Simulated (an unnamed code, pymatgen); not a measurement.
# What cell gives these lines?

A single-phase powder gives the lines below with neutrons of λ = 1 Å. Its formula is BaNiCl6. Its calculated density is 3.64 g/cm³.

Calculated pattern (pymatgen): kinematic powder neutron diffraction, constant wavelength, bound coherent scattering lengths of natural elements, Lorentz factor 1/(sin² θ cos θ), nuclear scattering alone, isotropic B of 0.89 Å² (Ba), 0.97 Å² (Ni) and 1.47 Å² (Cl). In this Laue class inequivalent planes fall at the same angle; a line is named by one strong member, which may differ between radiations. Listed are lines of intensity 0.5 or more between 2° and 40°, the first 20.

| 2θ (°) | I |
| --- | --- |
| 10.399 | 29.2 |
| 12.514 | 16.2 |
| 16.297 | 36.8 |
| 16.654 | 0.9 |
| 20.600 | 46.3 |
| 20.885 | 0.9 |
| 21.762 | 4.5 |
| 22.566 | 22.4 |
| 24.420 | 100.0 |
| 25.180 | 7.2 |
| 25.884 | 1.8 |
| 27.309 | 22.7 |
| 30.141 | 6.8 |
| 31.133 | 0.6 |
| 31.552 | 27.3 |
| 32.751 | 8.0 |
| 32.937 | 21.1 |
| 33.519 | 5.7 |
| 36.054 | 41.3 |
| 37.484 | 8.2 |

Find the lattice, the cell and the symmetry.

A cell with hexagonal axes accounts for every line: 1/d² = 4(h² + hk + k²)/(3a²) + l²/c². Least squares over the listed lines gives 4/(3a²) = 0.015838 and 1/c² = 0.017014 Å⁻².

| 2θ (°) | 1/d² obs | hkl | 1/d² calc |
| --- | --- | --- | --- |
| 10.399 | 0.03285 | 101 | 0.03285 |
| 12.514 | 0.04751 | 110 | 0.04751 |
| 16.297 | 0.08036 | 021 | 0.08036 |
| 16.654 | 0.08389 | 012 | 0.08389 |
| 20.600 | 0.12788 | 211 | 0.12788 |
| 20.885 | 0.13140 | 202 | 0.13141 |
| 21.762 | 0.14254 | 300 | 0.14254 |
| 22.566 | 0.15312 | 003 | 0.15312 |
| 24.420 | 0.17892 | 122 | 0.17892 |
| 25.180 | 0.19005 | 220 | 0.19005 |
| 25.884 | 0.20064 | 113 | 0.20064 |
| 27.309 | 0.22291 | 131 | 0.22290 |
| 30.141 | 0.27042 | 401 | 0.27042 |
| 31.133 | 0.28806 | 104 | 0.28806 |
| 31.552 | 0.29567 | 303 | 0.29566 |
| 32.751 | 0.31794 | 321 | 0.31793 |
| 32.937 | 0.32146 | 042 | 0.32146 |
| 33.519 | 0.33259 | 410 | 0.33259 |
| 36.054 | 0.38307 | 214 | 0.38309 |
| 37.484 | 0.41295 | 051 | 0.41296 |

Cell: a = 9.1753 Å, c = 7.6665 Å; volume 559.0 Å³.

All indices obey -h+k+l=3n, so the lattice is rhombohedrally centred (R). The space group sets no further condition on zones or rows. Absences alone leave R3, R-3, R32, R3m and R-3m; intensities must choose among them.

Z = ρV/(1.6605 M) = 3.64 × 559.0/(1.6605 × 408.74) = 3.00, so Z = 3.

Structure used (BaNiCl₆, R-3m (no. 166)):

```csv
site,atom,x,y,z
3b,Ba,0,0,1/2
3a,Ni,0,0,0
18h,Cl,0.2195,0.4390,0.4981
```

The structure is made up (other elements in a known structure type) and was relaxed with DFT (PBEsol) in that symmetry; it need not be stable.

What the underlying runs cost (BaNiCl6), all on 4 threads of Arm Neoverse V1, shared host:

| program | run | level | atoms | k-mesh | cutoff | wall time |
| --- | --- | --- | --- | --- | --- | --- |
| pymatgen | neutron powder pattern | – | – | – | – | 1.3 s |
| unnamed code | cell relaxation | PBEsol, spin-polarised | 8 | 5×5×5 | 420 eV | 62 s |

[Logs are printed without paths, hosts, clocks, repeated set-up lines and the standing remarks that a program may print on its own settings, such as how far it seeks lower states.]

[A formula made up here can match a known compound.]
